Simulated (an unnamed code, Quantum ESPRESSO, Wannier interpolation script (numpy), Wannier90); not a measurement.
# 1T CrSeTe monolayer: anomalous Hall and Nernst conductivities from Wannier functions, part 3 of 3

Aim: the intrinsic anomalous Hall and Nernst conductivities of 1T CrSeTe monolayer, and how far they are converged.

Quantum ESPRESSO and Wannier90; PBE with U = 1.75 eV on Cr, plane waves, spinors with spin–orbit coupling; Wannier interpolation.

So far. Step 4 (The state with spin–orbit coupling): The run ends ferromagnetic, in the typed pattern.

### 11. Berry-phase sums

Level of this step: Wannier interpolation of PBE+U plane-wave DFT on spinors with spin-orbit coupling, PseudoDojo norm-conserving fully relativistic potentials; rigid bands, intrinsic parts; majority spin along the axis (Wannier interpolation script (numpy)).

The Berry curvature peaks sharply where spin–orbit coupling splits states near the Fermi energy, so the sum is repeated on finer meshes, and a temperature smooths the occupation step.

A script takes Wannier90's subspace and gauge as they are, with no iterations of its own, and reads the exact spin matrices. Pairs of states closer than 0.02 eV are damped in the spin and orbital sums (the key broadening serves the optics alone). Meshes are rounded to multiples of the Wannier mesh, and the results are averaged over the point group, which imposes its zeros and equalities. The cell holds 16.1 Å along the normal, vacuum included. Logs give S/cm of that cell; tables and results give the sheet's conductance, and components with a current or field along the normal have no meaning. The axis is that of the majority spin, which the programs print as a positive magnetization.

Input file berry.in:

```
seed = w
model = wannier90
reduce_mesh = true
fermi_energy = 0.79396
temperature = 300
threads = 4
electrons = 18
moments = -0.000 -0.000 2.986  0.000 -0.000 -0.229  0.000 -0.000 -0.126
meshes = 55 55 1  115 115 1  170 170 1
outer_window = -12.51 20.81
frozen_window = -12.51 3.79
broadening = 0.1
plane = -0.5 -0.5 -0.0  1 0 0  0 1 0
plane_points = 61
node_window = 0.2
node_mesh = 14
```

Command:

```bash
$ python berry.py berry.in
```

The log of the run:

```text
Wannier interpolation of Berry-phase quantities

 bands 94, functions 28, k-points 25 (5 5 1), neighbours 8
 states in the outer window: 81 to 93; frozen: 22 to 23
 subspace: Omega_I = 30.2968 A^2 [...]; least singular value of the projections 2.11e-01; [...]; share on the trial orbitals 0.9189
 total spread 35.7028 A^2
   n      centre (A)                     spread (A^2)
   1    0.0000   -0.0008    7.1037     1.5678
   2    0.0000   -0.0052    6.9541     1.6638
   3    0.0000   -0.0035    8.2825     0.7691
   4   -0.0003   -0.0288    8.3231     1.2609
   5    0.0000   -0.0079    8.1855     0.8067
   6    0.0002   -0.0305    8.1383     1.0190
[...]
sums are averaged over 6 operations of the point group (3 with time reversal)
 Fermi level of the model for 18 electrons at 300 K: 0.8528 eV (+59 meV from the typed one)
 model ready after 2 s

 anomalous Hall conductivity at the Fermi level (S/cm)
   mesh            T = 0: yz          zx          xy    |  T: yz          zx          xy       seconds   points summed
   55   55    1          0.0         0.0        47.4  |         0.0         0.0        47.3       1.4      3025
  115  115    1          0.0         0.0        47.1  |         0.0         0.0        46.4       1.1      2500
  170  170    1          0.0         0.0        46.6  |         0.0         0.0        46.4       2.3      5250
 mesh 55 55 1: spin Hall z:xy x:yz y:zx      55.7       8.7       4.4; orbital     360.0     -16.6     185.9; Nernst   0.000   0.000   0.003
 mesh 115 115 1: spin Hall z:xy x:yz y:zx      56.3       8.7       4.5; orbital     359.9     -16.6     186.0; Nernst   0.000   0.000   0.005
 mesh 170 170 1: spin Hall z:xy x:yz y:zx      56.2       8.7       4.5; orbital     359.6     -16.6     186.0; Nernst   0.000   0.000   0.003
 largest part removed by the averaging on the shifted mesh 55 55 1 (noise of model and mesh): ahc 0, shc 1, ohc 1

 at the Fermi level, T = 300 K: states below 18.000, density of states 1.079 /eV a cell
 anomalous Nernst conductivity yz zx xy (A/(m K)):     0.000     0.000     0.003
 plasma energies xx yy zz (eV):    2.855    2.855    0.000
 spin moment of the model (muB):    0.000    0.000    2.751
 orbital moment about the atoms (muB):   0.0000   0.0000  -0.0122
 spin Hall conductivity ((hbar/e) S/cm); rows current, columns field
   x        13.1        0.0        0.0
             0.0      -13.1        8.7
             0.0       -4.5        0.0
   y         0.0      -13.1       -8.7
           -13.1        0.0        0.0
             4.5        0.0        0.0
   z         0.0       56.2        0.0
           -56.2        0.0        0.0
             0.0        0.0        0.0
 orbital (atom-centred) Hall conductivity ((hbar/e) S/cm); rows current, columns field
   x        57.3        0.0        0.0
             0.0      -57.3      -16.6
             0.0     -186.0        0.0
   y         0.0      -57.3       16.6
           -57.3        0.0        0.0
           186.0        0.0        0.0
   z         0.0      359.6        0.0
          -359.6        0.0        0.0
             0.0        0.0        0.0
 Berry curvature dipole D_ab:   0.0000   0.0039   0.0000  -0.0039   0.0000   0.0000   0.0000   0.0000   0.0000

[...]
curvature map on 61 x 61 points: largest |Omega| x y z (A^2)        2.3        3.1        9.8

 touching points of neighbouring bands within 0.2 eV: 0 found (0 s; the search isn't exhaustive)
    k (fractional)              lower band  E-EF (eV)  Chern number

 done after 9 s
```

Elapsed: 9.3 s, on 4 threads of Arm Neoverse V1, shared host; peak memory 0.19 GiB.

Counting electrons on the dense mesh moves the Fermi energy by +59 meV from the typed one; the mesh and smearing of the self-consistent run and the miss of the model all enter. All sums of the script use the moved value.

The model follows the run's bands within 1.5 eV of the Fermi energy to 10 meV r.m.s. and 44 meV at worst, inside the 50 and 400 meV that were set as limits.

On the meshes from coarse to fine the Hall conductance at 300 K reads 0.196, 0.193 and 0.193 e²/h. The last step changes it by under 1 %, so at the Fermi energy the sum has settled for this model.

On the meshes from coarse to fine the spin Hall component z:xy at 300 K reads 0.231, 0.234 and 0.233 (hbar/e) e²/h. The last step changes it by under 1 %, so at the Fermi energy the sum has settled for this model.

T = 300 K, mesh [170, 170, 1]. Anomalous Hall conductivity, xy against shift of the Fermi energy, zero at the neutral filling:

| shift of the Fermi energy (eV) | anomalous Hall conductivity, xy (e²/h) |
| --- | --- |
| -1.50 | 1.68 |
| -1.40 | -0.998 |
| -1.30 | -1.62 |
| -1.20 | -1.31 |
| -1.10 | -1.29 |
| -1.00 | -0.494 |
| -0.90 | -0.249 |
| -0.80 | 0.222 |
| -0.65 | 0.436 |
| -0.55 | 0.335 |
| -0.45 | 0.218 |
| -0.35 | 0.235 |
| -0.25 | 0.246 |
| -0.15 | 0.262 |
| -0.05 | 0.194 |
| 0.00 | 0.193 |
| 0.05 | 0.193 |
| 0.15 | 0.195 |
| 0.25 | 0.2 |
| 0.35 | 0.209 |
| 0.45 | 0.22 |
| 0.55 | 0.239 |
| 0.65 | 0.267 |
| 0.80 | 0.318 |
| 0.90 | 0.347 |
| 1.00 | 0.323 |
| 1.10 | 0.248 |
| 1.20 | 0.202 |
| 1.30 | 0.064 |
| 1.40 | -0.157 |
| 1.50 | -0.291 |

T = 300 K, mesh [170, 170, 1]. The anomalous Nernst conductivity, xy by shift of the Fermi energy, zero at the neutral filling:

| shift of the Fermi energy (eV) | anomalous Nernst conductivity, xy (nA/K) |
| --- | --- |
| -1.50 | 2.57 |
| -1.35 | 1.29 |
| -1.20 | 0.699 |
| -1.05 | -1.97 |
| -0.95 | -0.725 |
| -0.80 | -1.31 |
| -0.65 | 0.13 |
| -0.50 | 0.331 |
| -0.35 | -0.114 |
| -0.20 | -0.047 |
| -0.05 | 0.04 |
| 0.00 | 0.005 |
| 0.05 | -0.003 |
| 0.20 | -0.013 |
| 0.35 | -0.027 |
| 0.50 | -0.055 |
| 0.65 | -0.088 |
| 0.80 | -0.096 |
| 0.95 | 0.066 |
| 1.05 | 0.235 |
| 1.20 | 0.291 |
| 1.35 | 0.638 |
| 1.50 | 0.206 |

Bands and moments of 0 K. Anomalous Nernst conductivity, xy against T:

| T (K) | anomalous Nernst conductivity, xy (nA/K) |
| --- | --- |
| 50 | -0.003 |
| 100 | -0.003 |
| 150 | -0.003 |
| 200 | -0.002 |
| 300 | 0.005 |
| 400 | 0.024 |
| 500 | 0.05 |

T = 300 K, mesh [170, 170, 1]. The spin Hall conductivity, z:xy by shift of the Fermi energy, zero at the neutral filling:

| shift of the Fermi energy (eV) | spin Hall conductivity, z:xy ((hbar/e) e²/h) |
| --- | --- |
| -1.50 | -0.532 |
| -1.40 | -0.428 |
| -1.35 | -0.206 |
| -1.25 | -0.112 |
| -1.20 | 0.114 |
| -1.10 | 0.594 |
| -1.00 | 0.361 |
| -0.95 | 0.389 |
| -0.85 | 0.584 |
| -0.75 | 0.664 |
| -0.70 | 0.687 |
| -0.60 | 0.627 |
| -0.55 | 0.552 |
| -0.45 | 0.406 |
| -0.35 | 0.301 |
| -0.30 | 0.254 |
| -0.20 | 0.215 |
| -0.10 | 0.227 |
| -0.05 | 0.23 |
| 0.00 | 0.233 |
| 0.05 | 0.237 |
| 0.10 | 0.242 |
| 0.20 | 0.255 |
| 0.30 | 0.268 |
| 0.35 | 0.274 |
| 0.45 | 0.286 |
| 0.55 | 0.294 |
| 0.60 | 0.296 |
| 0.70 | 0.296 |
| 0.75 | 0.296 |
| 0.85 | 0.291 |
| 0.95 | 0.286 |
| 1.00 | 0.294 |
| 1.10 | 0.307 |
| 1.20 | 0.279 |
| 1.25 | 0.273 |
| 1.35 | 0.275 |
| 1.40 | 0.286 |
| 1.50 | 0.265 |

The orbital current is built from atom-centred L of all projected shells; its size, and at times its sign, hang on that choice and on the model.

T = 300 K, mesh [170, 170, 1]. Table of orbital Hall conductivity, z:xy by shift of the Fermi energy, zero at the neutral filling:

| shift of the Fermi energy (eV) | orbital Hall conductivity, z:xy ((hbar/e) e²/h) |
| --- | --- |
| -1.50 | -0.277 |
| -1.40 | 0.283 |
| -1.35 | 0.67 |
| -1.25 | 1.8 |
| -1.20 | 2.62 |
| -1.10 | 3.32 |
| -1.00 | 1.73 |
| -0.95 | 1.69 |
| -0.85 | 1.87 |
| -0.75 | 1.77 |
| -0.70 | 1.79 |
| -0.60 | 1.90 |
| -0.55 | 1.97 |
| -0.45 | 2.00 |
| -0.35 | 1.85 |
| -0.30 | 1.7 |
| -0.20 | 1.61 |
| -0.10 | 1.58 |
| -0.05 | 1.54 |
| 0.00 | 1.49 |
| 0.05 | 1.45 |
| 0.10 | 1.40 |
| 0.20 | 1.31 |
| 0.30 | 1.22 |
| 0.35 | 1.17 |
| 0.45 | 1.05 |
| 0.55 | 0.926 |
| 0.60 | 0.855 |
| 0.70 | 0.695 |
| 0.75 | 0.604 |
| 0.85 | 0.389 |
| 0.95 | 0.128 |
| 1.00 | -0.012 |
| 1.10 | -0.308 |
| 1.20 | -0.613 |
| 1.25 | -0.751 |
| 1.35 | -0.837 |
| 1.40 | -0.762 |
| 1.50 | -0.605 |

Sign(Ω) log10(1 + |Ω|/Å²), Ω along z of the filled states over k along [1.0, 0.0, 0.0] and k along [0.0, 1.0, 0.0].

Ten even steps from '0' (-0.87) to '9' (0.75), each cell a mean:
```
456677777777665443322222222334
345666665566665443322111112233
334455554445565443322111111223
234556666666666554322111111122
234655567888766556432211111112
235665456898776546764221111112
236776334410024334677532211112
235776201100010111267753222222
334666300024333310005775433333
334655311025544552012456543333
444555443114555554212455554444
555566666412445554311666665555
666666667830134554310487765666
777776556894002454310099765667
888887655679731111101599764577
888888875456775310012677764468
888888887655666531002456665568
888888888776566544444445665678
888888888877665556777665556667
788888888877665456667766655667
677888888877665444444443344556
567788888877665443322222233445
```
Columns: k along [1.0, 0.0, 0.0] from -0.5 to 0.5; rows upwards: k along [0.0, 1.0, 0.0] from -0.5 to 0.5.

### 12. Spin Hall conductivity by postw90

postw90 gives one component by its own formula, as a check of size and sign.

Input file w.win:

```
(the same file with)
berry = true
berry_task = shc
shc_method = qiao
berry_kmesh = 50 50 1
shc_alpha = 1
shc_beta = 2
shc_gamma = 3
kubo_adpt_smr = false
kubo_smr_fixed_en_width = 0.1
fermi_energy_min = -0.2060
fermi_energy_max = 1.7940
fermi_energy_step = 0.1
```

Command:

```bash
$ OMP_NUM_THREADS=1 mpirun -n 4 postw90.x w > shc.out
```

The log of the run:

```text
[excerpt: banners, tables of k-points and intermediate centres left out]
                                    SYSTEM
                                    ------
                              Lattice Vectors (Ang)
                    a_1     3.557534   0.000000   0.000000
                    a_2    -1.778767   3.080915   0.000000
                    a_3     0.000000   0.000000  16.080000
                   Unit Cell Volume:     176.24416  (Ang^3)
                        Reciprocal-Space Vectors (Ang^-1)
                    b_1     1.766163   1.019695  -0.000000
                    b_2     0.000000   2.039390   0.000000
                    b_3     0.000000  -0.000000   0.390745
 *----------------------------------------------------------------------------*
 |   Site       Fractional Coordinate          Cartesian Coordinate (Ang)     |
 +----------------------------------------------------------------------------+
 | cr   1   0.00000   0.00000   0.51148   |    0.00000   0.00000   8.22461    |
 | se   1   0.33333   0.66667   0.59764   |   -0.00000   2.05394   9.61000    |
 | te   1   0.66667   0.33333   0.39088   |    1.77877   1.02697   6.28539    |
 *----------------------------------------------------------------------------*
 *-------------------------------- POSTW90 -----------------------------------*
 |  Number of Wannier Functions               :                28             |
 |  Number of electrons per state             :                 1             |
 |  Scissor shift applied to conduction bands :             0.000             |
 |  Number of valence bands                   :       not defined             |
 |  Fermi energy     :      21 steps from   -0.206 to    1.794 eV             |
 |  Output verbosity (1=low, 5=high)          :                 1             |
[... cut ...]
 +----------------------------------------------------------------------------+
 | Completeness relation is fully satisfied [Eq. (B1), PRB 56, 12847 (1997)]  |
 +----------------------------------------------------------------------------+
 |                  b_k Vectors (Ang^-1) and Weights (Ang^2)                  |
 |                  ----------------------------------------                  |
 |            No.         b_k(x)      b_k(y)      b_k(z)        w_b           |
 |            ---        --------------------------------     --------        |
 +----------------------------------------------------------------------------+
 |                           b_k Directions (Ang^-1)                          |
 |                           -----------------------                          |
 |            No.           x           y           z                         |
 |            ---        --------------------------------                     |
 +----------------------------------------------------------------------------+
 Reading restart information from file w.chk :
 written on   at 22:29:11 ... done
 Reading overlaps from w.mmn in get_AA_R
 Reading spin matrices from w.spn in get_SS_R : Created
 Reading spin matrices from w.spn in get_SHC_R : Created
 Reading overlaps from w.mmn in get_SHC_R
 Properties calculated in module  b e r r y
   * Spin Hall Conductivity
     Qiao's SHC (Phys.Rev.B 98.214402)
     Fermi energy scan
 Calculation started
   k-points       wall      diff
 Interpolation grid: 50 50 1
 Using fixed smearing
       fixed smearing width    0.100 eV
 Output data files related to Spin Hall conductivity:
   * w-shc-fermiscan.dat
 All done: postw90 exiting
```

T = 0 K, mesh [50, 50, 1]. Table of spin Hall conductivity, z:xy by shift of the Fermi energy, zero at the Fermi energy typed for the model:

| shift of the Fermi energy (eV) | spin Hall conductivity, z:xy ((hbar/e) e²/h) |
| --- | --- |
| -1.000 | 0.31 |
| -0.900 | 0.339 |
| -0.800 | 0.462 |
| -0.700 | 0.601 |
| -0.600 | 0.636 |
| -0.500 | 0.537 |
| -0.400 | 0.39 |
| -0.300 | 0.298 |
| -0.200 | 0.246 |
| -0.100 | 0.228 |
| 0.000 | 0.217 |
| 0.100 | 0.23 |
| 0.200 | 0.247 |
| 0.300 | 0.244 |
| 0.400 | 0.266 |
| 0.500 | 0.278 |
| 0.600 | 0.279 |
| 0.700 | 0.276 |
| 0.800 | 0.276 |
| 0.900 | 0.282 |
| 1.000 | 0.291 |

The scan is centred on the Fermi energy typed for the model. At zero temperature and on this coarse mesh it is a rough check: at zero shift it gives 0.217 against 0.233 from the script's dense sum, whose Fermi energy is moved by +59 meV.

### 13. A check by hand

The log gives 46.4 S/cm for a cell 16.08 Å high. A sheet's conductance is that value times the height: 46.4 S/cm × 16.08×10⁻⁸ cm = 0.746×10⁻⁵ S. One quantum is e²/h = 3.874×10⁻⁵ S, so the sheet carries 0.193 e²/h, whatever the vacuum.

### 14. Summary of results

```yaml
state: ferromagnetic
anomalous_hall_conductivity_at_300_k_sigma_xy: 0.193 e²/h
anomalous_nernst_conductivity_at_300_k_alpha_xy: 0.005 nA/K
spin_hall_conductivity_z_xy_spin_current_field_at_300_k: 0.233 (hbar/e) e²/h
wannier_functions: 28, miss along the path 10 meV r.m.s. near the Fermi energy
```

What this shows: At 300 K the intrinsic Hall conductivity of the sheet is 0.193 e²/h. The spin Hall conductivity z:xy is 0.233 (hbar/e) e²/h. Within ±1.0 eV this spin Hall component is largest in size, about 0.69, with the Fermi energy shifted by -0.70 eV; away from zero shift the mesh wasn't checked. A shift of the Fermi energy by ±0.1 eV moves the largest component between 0.193 and 0.207 e²/h. The curvature on the map reaches about 9.8 Å². In the results only the spin Hall component with the spin along the moments is given; where spin–orbit splittings are small, it also hangs on the damping of close pairs (0.02 eV here). Only the intrinsic part is computed; wherever there are carriers, scattering adds side-jump and skew parts of either sign. The typed magnetic state was kept; it was not shown to be the lowest, and a real sample may order otherwise.

[Logs and program files are shortened in this print: banners, set-up blocks, solver, clock and traceback lines can be left out without a mark of their own.]

[Logs are printed without paths, hosts, clocks, repeated set-up lines and the standing remarks that a program may print on its own settings, such as how far it seeks lower states.]

[Hosts, paths, dates, database ids (printed as entryN), source tags and the programs' standing remarks are cut or masked in the printed files.]

[Where a cell is said to come from a database of computed structures, the database is the Materials Project.]

[Lattice constants of own cells that a recipe calls measured were typed without a cited source.]

[This study's Quantum ESPRESSO runs used version 7.5.]
